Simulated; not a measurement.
Rows from a G0W0 calculation on In2S3 (alpha (ferroelectric) quintuple layer) (G0W0 on PBE, plane waves, PAW; 6×6×1 mesh, 94 empty bands, screening to 19.5 eV), in eV. Spin-orbit coupling is left out.

```
row                      k  band   start       Σx  Σc at the solution      Vxc
  A  (0.000, 0.167, 0.000)    c2  -3.072  -10.410              -2.899  -14.686
  B  (0.000, 0.167, 0.000)    c1  -4.341  -10.588              -2.595  -14.480
  C  (0.000, 0.167, 0.000)    v1  -6.335  -18.443               2.534  -15.788
  D                      Γ    c2  -3.708  -10.014              -2.763  -14.015
  E                      Γ    c1  -5.172  -10.108              -2.356  -13.560
  F                      Γ    v1  -6.412  -18.604               2.515  -15.968
```

Q: Work out each quasiparticle level and how far it moved.

The quasiparticle equation reads E = start + Σx + Σc(E) − Vxc.

```
row  E (eV)  shift (eV)
  A  -1.695      +1.378
  B  -3.043      +1.298
  C  -6.455      −0.120
  D  -2.469      +1.239
  E  -4.077      +1.096
  F  -6.532      −0.120
```

The gap over the computed points goes from 1.16 eV to 2.38 eV.

Limits: not at the basis limit; coarse mesh for a sheet; no spin-orbit coupling.

Measured cost: 17 s on 8 threads of Intel Xeon 6975P-C (Granite Rapids), shared host (G0W0, PBE, In2S3, 5 atoms, k-mesh 6×6×1, cutoff 420 eV, 94 empty bands, screening cutoff 19.5 eV, contour deformation).

[Paths, hosts, dates, memory and timing lines, banners, echoed tables and standing remarks are left out of the program output.]

[Logs are printed without paths, hosts, clocks, repeated set-up lines and the standing remarks that a program may print on its own settings, such as how far it seeks lower states.]

[Runs of the session that timed out or met a known fault of the program may be left out.]

[Cells called generated may have been cut or substituted from an entry of the Crystallography Open Database or the Materials Project.]

[Hosts, paths, dates, database ids (printed as entryN), source tags and the programs' standing remarks are cut or masked in the printed files.]
